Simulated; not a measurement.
# λ, α²F and ρ(T) of Mo (Im-3m), part 2 of 3

The plan: relax Mo (Im-3m), check its phonons, and, if the lattice is stable, compute its Eliashberg function and ρ(T).

DFT PBE, scalar-relativistic, plane waves, PAW; PAW set soft_1.

So far. Step 2 (Relaxation): The largest force is now zero by symmetry and the largest stress component 9.9e-5 GPa, small enough for phonons. The relaxed cell has a = 3.163 Å (conventional setting).

## (3) Resistivity: q 3×3×3, k 9×9×9, scattering 16×16×16

Phonons, couplings and the Boltzmann equation in one run.

Input file input.yaml:

```yaml
crystal:
  lattice:
    - [-1.5816555256, 1.5816555256, 1.5816555256]
    - [1.5816555256, -1.5816555256, 1.5816555256]
    - [1.5816555256, 1.5816555256, -1.5816555256]
  atoms:
    - { symbol: Mo, position: [0.0, 0.0, 0.0] }
kpoints:
  mp_grid: { grid: [9, 9, 9] }
hamiltonian:
  xc: pbe
  pseudopotentials: { kind: paw, paw: { folder: soft_1 } }
scf:
  occupations: { method: methfessel_paxton, width: 0.2 }
output:
  eigenvalues: true
phonons:
  method: dfpt
  qmesh: [3, 3, 3]
  temperatures: { t_max: 1000, t_step: 50 }
  qpath:
    path:
      - [[0.0, 0.0, 0.0], [0.5, -0.5, 0.5], [0.0, 0.0, 0.5], [0.0, 0.0, 0.0], [0.25, 0.25, 0.25], [0.5, -0.5, 0.5]]
      - [[0.25, 0.25, 0.25], [0.0, 0.0, 0.5]]
    npoints: 6
  electrical_resistivity:
    mesh: [16, 16, 16]
    temperatures: [20.0, 50.0, 80.0, 100.0, 150.0, 200.0, 273.0, 300.0, 400.0, 500.0, 600.0, 800.0]
  superconductivity: { mesh: [16, 16, 16] }
```

Launch:

```console
$ dft run input.yaml --threads 16 --pin off --max-ram 92160MiB --backend cuda --events-out ev --progress --plain --runs-dir out --max-vram 78GiB
```

Numbers of over 12 decimals in the logs are rounded to 6 here.

What it wrote:

```text
[...]
Crystal: 1 atoms, lattice volume = 15.827 Å³
Basis set: ecut = 420 eV, 321 PW (Γ), exchange–correlation on 40×40×40 points (8 copies of the dense FFT grid, shifted against one another)
Bands: 11, of which v1, the nominal top of the filled ones, is band 7 counted from 1 (6 counted from 0)
Symmetry: 48 space group operations
k-points: 35 of 729
[...]
SCF iter   1: F=—  HF=-4956.705707 eV  |F-HF|=—  |Δ(HF+E_count)|=         —  Δρ=1.06e-1  dr2=1.82e0  ethr=3.10e-3  ⟨swp⟩=4.8  Hψ=2037  notcnv=0
[...]
SCF iter   2: F=—  HF=-4956.077344 eV  |F-HF|=—  |Δ(HF+E_count)|=   6.28e-1  S|Δr|=    0.00e0  Δρ=3.13e-2  dr2=5.30e-2  ethr=3.10e-3  ⟨swp⟩=2.1  Hψ=1023  notcnv=0
[...]
SCF iter   8: F=-4956.071484 eV  HF=-4956.071484 eV  |F-HF|=9.09e-13  |Δ(HF+E_count)|=  4.70e-10  S|Δr|=    0.00e0  Δρ=2.15e-7  dr2=3.02e-12  ethr=1.00e-12  ⟨swp⟩=3.5  Hψ=1677  notcnv=0
SCF 1 converged in 8 iterations: F = -4956.071484 eV  dr2 = 3.02e-12
[...]
NSCF: frozen V_eff on 35 k-points, pencils in batches of 32, up to order 44
[...]
NSCF: frozen V_eff on 35 k-points
[...]
DFPT response loops at q = (0, 0, 0) (fractional): preconditioner auto → Kerker (q_TF=auto, 2.673 Å⁻¹) (partly filled bands, converged f_vac=0.000); β = 1.00, the filter's whole step (`scf.mixing.beta` (0.50) is not read by the response loops under this deck's `scf.mixing.preconditioner`; to damp them name `kerker` or `kerker_dos`, under which they read `scf.mixing.beta`, and type it under 1.00, their step now; both keys bind the ground state too); Anderson in place of MSR1; while a model of the screening serves, it and β = 1 on shorter waves in the place of filter and β
[...]
SCF iter   1: F=—  HF=-4956.705707 eV  |F-HF|=—  |Δ(HF+E_count)|=         —  Δρ=1.06e-1  dr2=1.82e0  ethr=3.10e-3  ⟨swp⟩=4.8  Hψ=2037  notcnv=0
[...]
SCF iter   6: F=—  HF=-4956.071484 eV  |F-HF|=—  |Δ(HF+E_count)|=   1.87e-5  S|Δr|=    0.00e0  Δρ=3.74e-5  dr2=6.29e-8  ethr=3.54e-9  ⟨swp⟩=2.3  Hψ=613  notcnv=0
[...]
SCF 2 converged in 8 iterations: F = -4956.071484 eV  dr2 = 3.05e-12
[...]
SCF converged after 8 iterations
[...]
Hall coefficient in a weak field at 50 K (a third of the trace): 1.405e-10 m³/C (as a tensor it moves by 0.3 % between the two finest meshes); by each state's relaxation time: 1.526e-10 m³/C; by a constant relaxation time: 9.033e-11 m³/C
  mean free path at 80 K (of a tensor a third of its trace): 111 nm by what each carries, 90.0 by the Fermi surface alone
[...]
the resistivity times a path that all electrons share, by the Fermi surface of the deck's mesh alone (a third of the trace): 6.093e-16 Ω·m²
  not converged in the mesh (λ; λ_tr; the resistivity at 20 K by 7.69 %; the resistivity at 50 K by 9.79 %; the resistivity at 80 K by 12.94 %; the resistivity at 100 K by 13.78 %; the resistivity at 150 K by 14.46 %; the resistivity at 200 K by 14.53 %; the resistivity at 273 K by 14.41 %; the resistivity at 300 K by 14.35 %; the resistivity at 400 K by 14.06 %; the resistivity at 500 K by 13.74 %; the resistivity a [...]
  vibrations of 27 cells: unjudged by the run; compare a larger repeat
  the changes of the potential over all sites missed a rigid shift's by 0.00 % (the site terms' by 0.00 %)
  at the force constants' own smearing the fine mesh and the k-points of their solves give squared frequencies that differ by 15.3 % of the larger at the most, at (0.3333, 0.3333, -0.3333)
--- Superconductivity: potentials and phonons of a 3×3×3 supercell ---
           mesh         λ    ħω_log (meV)  μ* declared at (meV)
       16×16×16    0.4569          21.630               22.900
          8×8×8    0.4828          21.970               23.114
          4×4×4    0.5179          21.899               22.803
  λ by the species' shares of the modes' patterns: Mo 0.4569
  with the Fermi level up to 32.8 meV (the hardest mode) off, states and modes as they are: density of states 0.3013 to 0.3160 /eV of one spin and cell, λ 0.4397 to 0.4739
  transition temperature on the deck's mesh (K), isotropic and anisotropic, restricted to the Fermi surface (FSR) and over the full bandwidth (FBW), and the last with the density of states resolved in a narrower window:
        μ*   McMillan   Allen–Dynes      iso. FSR      iso. FBW    aniso. FSR    aniso. FBW  narrow window
      0.08      2.904         2.959         2.807         2.805         3.194         3.192          3.191
      0.10      2.079         2.115         1.956         1.955         2.309         2.308          2.308
      0.12      1.407         1.429         1.288         1.288         1.599         1.598          1.598
      0.13      1.127         1.145         1.019         1.019         1.306         1.305          1.305
      0.14      0.885         0.898         0.790         0.790         1.052         1.051          1.051
      0.16      0.507         0.514         0.443         0.443         0.650         0.650          0.650
      0.20      0.108         0.110    none_found    none_found         0.196         0.197          0.196
  none_found: no transition down to 0.1 K
  isotope coefficients −∂ln Tc/∂ln M under μ* = 0.13, the force constants as they are, of the isotropic transitions restricted to the Fermi surface and over the full bandwidth: Mo 0.294 and 0.293
  gaps at the Fermi level over the full bandwidth under μ* = 0.1, 0.577 K: 0.166 to 0.479 meV
[...]
not converged in the mesh (λ, the transition temperature): between neighbouring meshes, the two finest first, λ moves by 5.67 % and 7.27 % and the anisotropic transition temperature over the full bandwidth at μ* = 0.13 by 28.67 % and 41.32 %; converged means that the two finest part by at most 2.00 % and 5.00 %
  vibrations of 27 cells: unjudged by the run; compare a larger repeat
[...]
```

The job ended after 19 s (1 × NVIDIA GB200 with 16 threads of Arm Neoverse V2, shared host; peak memory 2.8 GiB; 2.5 min of CPU time).

The column dr2 measures how far the density is from self-consistency, as an energy; F and HF (Harris–Foulkes) agree once it is small.

Numbers from this step:

```yaml
zero_point_energy: 0.03434 eV/cell
share_of_imaginary_modes_in_the_plain_interpolation_between_solved_wavevectors: 0
highest_frequency_solved_or_plainly_interpolated: 252.7 cm⁻¹
debye_temperature_second_moment: 351 K
resistivity_at_300_k: 6.344 μΩ cm
coupling_constant_lambda: 0.4569
density_of_states_at_the_fermi_level: 0.3086 states/eV a spin and cell
log_mean_phonon_energy_omega_log: 21.63 meV
transport_coupling_constant_lambda_tr: 0.4205, 0.4205, 0.4205 (xx, yy, zz)
drude_plasma_energy: 8.397, 8.397, 8.397 eV (xx, yy, zz)
resistivity_times_mean_free_path: 6.093, 6.093, 6.093 × 10⁻¹⁶ Ω m² (xx, yy, zz)
second_moment_phonon_energy_omega: 22.9 meV
coupling_lambda_by_branch: 0.205, 0.137, 0.114 (branches by rank of frequency)
```

Some points of the scattering mesh along the symmetry lines, up to three branches each (those of largest λ), at most 39 rows; the frequencies are those of the scattering step, which can differ from the solved and plainly interpolated ones; single rows converge slowly. Mode couplings:

```csv
q1,q2,q3,branch,ħω (meV),λ_q,half width (meV)
0.0625,-0.0625,0.0625,1,4.41,0.268,0.00506
0.0625,-0.0625,0.0625,2,4.41,0.268,0.00506
0.0625,-0.0625,0.0625,3,10.52,0.106,0.0114
0.1875,-0.1875,0.1875,1,13.56,0.0951,0.017
0.1875,-0.1875,0.1875,2,13.56,0.0951,0.017
0.1875,-0.1875,0.1875,3,25.88,0.0447,0.029
0.3125,-0.3125,0.3125,1,20.45,0.401,0.163
0.3125,-0.3125,0.3125,2,20.45,0.401,0.163
0.3125,-0.3125,0.3125,3,30.51,0.138,0.124
0.4375,-0.4375,0.4375,1,22.97,0.704,0.36
0.4375,-0.4375,0.4375,2,22.97,0.704,0.36
0.4375,-0.4375,0.4375,3,26.28,0.389,0.261
0.5,-0.5,0.5,1,19.37,0.863,0.314
0.5,-0.5,0.5,2,19.37,0.863,0.314
0.5,-0.5,0.5,3,19.37,0.863,0.314
0.375,-0.375,0.5,1,21.98,0.756,0.354
0.375,-0.375,0.5,2,24.48,0.426,0.247
0.375,-0.375,0.5,3,26.93,0.394,0.277
0.25,-0.25,0.5,1,20.11,0.417,0.163
0.25,-0.25,0.5,2,25.13,0.228,0.14
0.25,-0.25,0.5,3,28.79,0.147,0.118
0.125,-0.125,0.5,1,18.2,0.428,0.137
0.125,-0.125,0.5,2,24.23,0.0696,0.0396
0.125,-0.125,0.5,3,31.85,0.0747,0.0734
0,0,0.5,1,17.76,0.584,0.179
0,0,0.5,2,23.49,0.0635,0.034
0,0,0.5,3,32.82,0.121,0.127
0,0,0.375,1,19.21,0.116,0.0414
0,0,0.375,2,21.3,0.0555,0.0244
0,0,0.375,3,29.5,0.189,0.16
0,0,0.3125,1,16.89,0.116,0.0321
0,0,0.3125,2,18.95,0.0606,0.0211
0,0,0.3125,3,27.19,0.15,0.107
0,0,0.1875,1,9.82,0.104,0.0097
0,0,0.1875,2,12.66,0.0876,0.0136
0,0,0.1875,3,18.78,0.0871,0.0298
0,0,0.0625,1,3.13,0.364,0.00346
0,0,0.0625,2,4.53,0.234,0.00466
0,0,0.0625,3,6.77,0.134,0.00594
```

By its own test the run is not converged in the mesh. λ = 0.457 and 6.34 μΩ cm at 300 K. The run's own test puts 14 % between its two finest meshes on the component of the resistivity at 300 K that moves most, so it is not converged.

## (4) Electron–phonon run: q 4×4×4, k 12×12×12, scattering 20×20×20

The next rung changes the q mesh, which sets the reach of the force constants and couplings; the k mesh of the density and its response; the scattering mesh, which samples the Fermi surface.

input.yaml, the sections that differ from step 3:

```yaml
kpoints:
  mp_grid: { grid: [12, 12, 12] }
phonons:
  method: dfpt
  qmesh: [4, 4, 4]
  temperatures: { t_max: 1000, t_step: 50 }
  qpath:
    path:
      - [[0.0, 0.0, 0.0], [0.5, -0.5, 0.5], [0.0, 0.0, 0.5], [0.0, 0.0, 0.0], [0.25, 0.25, 0.25], [0.5, -0.5, 0.5]]
      - [[0.25, 0.25, 0.25], [0.0, 0.0, 0.5]]
    npoints: 6
  electrical_resistivity:
    mesh: [20, 20, 20]
    temperatures: [20.0, 50.0, 80.0, 100.0, 150.0, 200.0, 273.0, 300.0, 400.0, 500.0, 600.0, 800.0]
  superconductivity: { mesh: [20, 20, 20] }
# crystal, hamiltonian, scf, output: as in step 3
```

What it wrote:

```text
[...]
Crystal: 1 atoms, lattice volume = 15.827 Å³
Basis set: ecut = 420 eV, 321 PW (Γ), exchange–correlation on 40×40×40 points (8 copies of the dense FFT grid, shifted against one another)
Bands: 11, of which v1, the nominal top of the filled ones, is band 7 counted from 1 (6 counted from 0)
Symmetry: 48 space group operations
k-points: 72 of 1728
[...]
0.13      0.811         0.822         0.734         0.734         1.011         1.012          1.012
      0.14      0.615         0.623         0.550         0.550         0.798         0.799          0.798
      0.16      0.322         0.326         0.283         0.284         0.471         0.472          0.471
      0.20      0.051         0.052    none_found    none_found         0.126         0.127          0.126
  none_found: no transition down to 0.1 K
[...]
vibrations of 64 cells: unjudged by the run; compare a larger repeat
[...]
[key lines of the parts left out:]
SCF converged after 8 iterations
```

The job ended after 31 s (1 × NVIDIA GB200 with 16 threads; peak memory 3.2 GiB).

This step gave:

```yaml
zero_point_energy: 0.03572 eV/cell
highest_frequency_solved_or_plainly_interpolated: 262.6 cm⁻¹
debye_temperature_second_moment: 365 K
resistivity_at_300_k: 5.921 μΩ cm
coupling_constant_lambda: 0.4324
density_of_states_at_the_fermi_level: 0.2972 states/eV a spin and cell
log_mean_phonon_energy_omega_log: 21.97 meV
transport_coupling_constant_lambda_tr: 0.3969, 0.3969, 0.3969 (xx, yy, zz)
drude_plasma_energy: 8.393, 8.393, 8.393 eV (xx, yy, zz)
resistivity_times_mean_free_path: 6.202, 6.202, 6.202 × 10⁻¹⁶ Ω m² (xx, yy, zz)
second_moment_phonon_energy_omega: 23.08 meV
coupling_lambda_by_branch: 0.195, 0.127, 0.11 (branches by rank of frequency)
```

The run reports squared frequencies that differ by up to 39 % between the solve mesh and the fine mesh. By its own test the run is not converged in the mesh. λ = 0.432 and 5.92 μΩ cm at 300 K, against 0.457 and 6.34 in the run with q 3×3×3, k 9×9×9, scattering 16×16×16 (-5.4 % and -6.7 %). The run's own test puts 12 % between its two finest meshes on the component of the resistivity at 300 K that moves most, more than that change. By the run's own test λ moves by 16 % between its two finest scattering meshes.

## (5) Resistivity: q 6×6×6, k 18×18×18, scattering 24×24×24

The next rung changes the q mesh, which sets the reach of the force constants and couplings; the k mesh of the density and its response; the scattering mesh, which samples the Fermi surface.

input.yaml, the sections that differ from step 4:

```yaml
kpoints:
  mp_grid: { grid: [18, 18, 18] }
phonons:
  method: dfpt
  qmesh: [6, 6, 6]
  temperatures: { t_max: 1000, t_step: 50 }
  qpath:
    path:
      - [[0.0, 0.0, 0.0], [0.5, -0.5, 0.5], [0.0, 0.0, 0.5], [0.0, 0.0, 0.0], [0.25, 0.25, 0.25], [0.5, -0.5, 0.5]]
      - [[0.25, 0.25, 0.25], [0.0, 0.0, 0.5]]
    npoints: 6
  electrical_resistivity:
    mesh: [24, 24, 24]
    temperatures: [20.0, 50.0, 80.0, 100.0, 150.0, 200.0, 273.0, 300.0, 400.0, 500.0, 600.0, 800.0]
  superconductivity: { mesh: [24, 24, 24] }
# crystal, hamiltonian, scf, output: as in step 4
```

What it wrote:

```text
[...]
Crystal: 1 atoms, lattice volume = 15.827 Å³
Basis set: ecut = 420 eV, 321 PW (Γ), exchange–correlation on 40×40×40 points (8 copies of the dense FFT grid, shifted against one another)
Bands: 11, of which v1, the nominal top of the filled ones, is band 7 counted from 1 (6 counted from 0)
Symmetry: 48 space group operations
k-points: 195 of 5832
[...]
0.20      0.070         0.071    none_found    none_found         0.154         0.155          0.154
  none_found: no transition down to 0.1 K
[...]
converged in the mesh: between neighbouring meshes, the two finest first, λ moves by 0.58 % and 1.43 % and the anisotropic transition temperature over the full bandwidth at μ* = 0.13 by 4.83 % and 11.54 %; converged means that the two finest part by at most 2.00 % and 5.00 %
  vibrations of 216 cells: unjudged by the run; compare a larger repeat
[...]
[key lines of the parts left out:]
SCF converged after 8 iterations
```

It took 69 s on 1 × NVIDIA GB200 with 16 threads; peak memory 6.4 GiB.

Numbers from this step:

* zero-point energy: 0.03428 eV/cell
* highest frequency, solved or plainly interpolated: 262.7 cm⁻¹
* Debye temperature (second moment): 352 K
* resistivity at 300 K: 5.981 μΩ cm
* coupling constant λ: 0.4421
* density of states at the Fermi level: 0.301 states/eV a spin and cell
* log mean phonon energy ħω_log: 21.9 meV
* transport coupling constant λ_tr: 0.4086, 0.4086, 0.4086 (xx, yy, zz)
* Drude plasma energy: 8.448, 8.448, 8.448 eV (xx, yy, zz)
* resistivity times mean free path: 6.124, 6.124, 6.124 × 10⁻¹⁶ Ω m² (xx, yy, zz)
* second-moment phonon energy ħω₂: 23.00 meV
* coupling λ by branch: 0.201, 0.13, 0.112 (branches by rank of frequency)

Resistivity, by row:

```
T (K)  ρ_xx (μΩ cm)     ρ_yy     ρ_zz  ρ by Ziman's lowest order, mean  ρ by relaxation times, mean  within 2 % of the coarser mesh
   20       9.98e-4  9.98e-4  9.98e-4                         0.002143                     0.002003                              no
   50         0.122    0.122    0.122                           0.1932                       0.1355                              no
   80        0.6286   0.6286   0.6286                           0.8129                       0.6816                              no
  100         1.107    1.107    1.107                            1.331                        1.198                              no
  150         2.395    2.395    2.395                            2.673                        2.588                              no
  200          3.64     3.64     3.64                            3.977                        3.928                              no
  273         5.362    5.362    5.362                            5.816                        5.781                              no
  300         5.981    5.981    5.981                            6.485                        6.447                              no
  400         8.235    8.235    8.235                            8.947                         8.87                              no
  500         10.45    10.45    10.45                            11.42                        11.26                              no
  600         12.66    12.66    12.66                            13.91                        13.62                              no
  800         17.02    17.02    17.02                            18.97                         18.3                              no
```

The run reports squared frequencies that differ by up to 44 % between the solve mesh and the fine mesh. By its own test the run is not converged in the mesh. λ = 0.442 and 5.98 μΩ cm at 300 K, against 0.432 and 5.92 in the run with q 4×4×4, k 12×12×12, scattering 20×20×20 (+2.2 % and +1.0 %).

## (6) Coupling and resistivity: q 6×6×6, k 24×24×24, scattering 32×32×32

The next rung changes the k mesh of the density and its response; the scattering mesh, which samples the Fermi surface.

Edit input.yaml of step 5 so:

```diff
@@ -8,3 +8,3 @@
 kpoints:
-  mp_grid: { grid: [18, 18, 18] }
+  mp_grid: { grid: [24, 24, 24] }
 hamiltonian:
@@ -26,4 +26,4 @@
   electrical_resistivity:
-    mesh: [24, 24, 24]
+    mesh: [32, 32, 32]
     temperatures: [20.0, 50.0, 80.0, 100.0, 150.0, 200.0, 273.0, 300.0, 400.0, 500.0, 600.0, 800.0]
-  superconductivity: { mesh: [24, 24, 24] }
+  superconductivity: { mesh: [32, 32, 32] }
```

What it wrote:

```text
[...]
Crystal: 1 atoms, lattice volume = 15.827 Å³
Basis set: ecut = 420 eV, 321 PW (Γ), exchange–correlation on 40×40×40 points (8 copies of the dense FFT grid, shifted against one another)
Bands: 11, of which v1, the nominal top of the filled ones, is band 7 counted from 1 (6 counted from 0)
Symmetry: 48 space group operations
k-points: 413 of 13824
[...]
0.13      0.818         0.829         0.740         0.740         1.011         1.012          1.011
      0.14      0.620         0.629         0.555         0.555         0.797         0.798          0.798
      0.16      0.326         0.330         0.286         0.286         0.470         0.470          0.470
      0.20      0.052         0.053    none_found    none_found         0.125         0.125          0.125
  none_found: no transition down to 0.1 K
[...]
vibrations of 216 cells: unjudged by the run; compare a larger repeat
[...]
[key lines of the parts left out:]
SCF converged after 8 iterations
```

Run time: 1.9 min. Hardware: 1 × NVIDIA GB200 with 16 threads; peak memory 7 GiB.

Numbers from this step:

- zero-point energy: 0.03459 eV/cell
- highest frequency, solved or plainly interpolated: 256.8 cm⁻¹
- Debye temperature (second moment): 354 K
- resistivity at 300 K: 5.781 μΩ cm
- coupling constant λ: 0.433
- density of states at the Fermi level: 0.2976 states/eV a spin and cell
- log mean phonon energy ħω_log: 21.95 meV
- transport coupling constant λ_tr: 0.401, 0.401, 0.401 (xx, yy, zz)
- Drude plasma energy: 8.528, 8.528, 8.528 eV (xx, yy, zz)
- resistivity times mean free path: 6.099, 6.099, 6.099 × 10⁻¹⁶ Ω m² (xx, yy, zz)
- second-moment phonon energy ħω₂: 23.05 meV
- coupling λ by branch: 0.197, 0.127, 0.11 (branches by rank of frequency)

Phonon-limited, linearised Boltzmann equation on a 32x32x32 mesh. Resistivity, along x against temperature:

```csv
temperature (K),"resistivity, along x (μΩ cm)"
20,9.2e-4
50,0.116
80,0.602
100,1.06
150,2.31
200,3.51
273,5.18
300,5.78
400,7.97
500,10.1
600,12.3
800,16.6
```

By its own test the run is not converged in the mesh. λ = 0.433 and 5.78 μΩ cm at 300 K, against 0.442 and 5.98 in the run with q 6×6×6, k 18×18×18, scattering 24×24×24 (-2.1 % and -3.3 %). The run's own test puts 6 % between its two finest meshes on the component of the resistivity at 300 K that moves most, more than that change.

[end of part 2 of 3]

[Logs are printed without paths, hosts, clocks, repeated set-up lines and the standing remarks that a program may print on its own settings, such as how far it seeks lower states.]

[Hosts, paths, dates, database ids (printed as entryN), source tags and the programs' standing remarks are cut or masked in the printed files.]
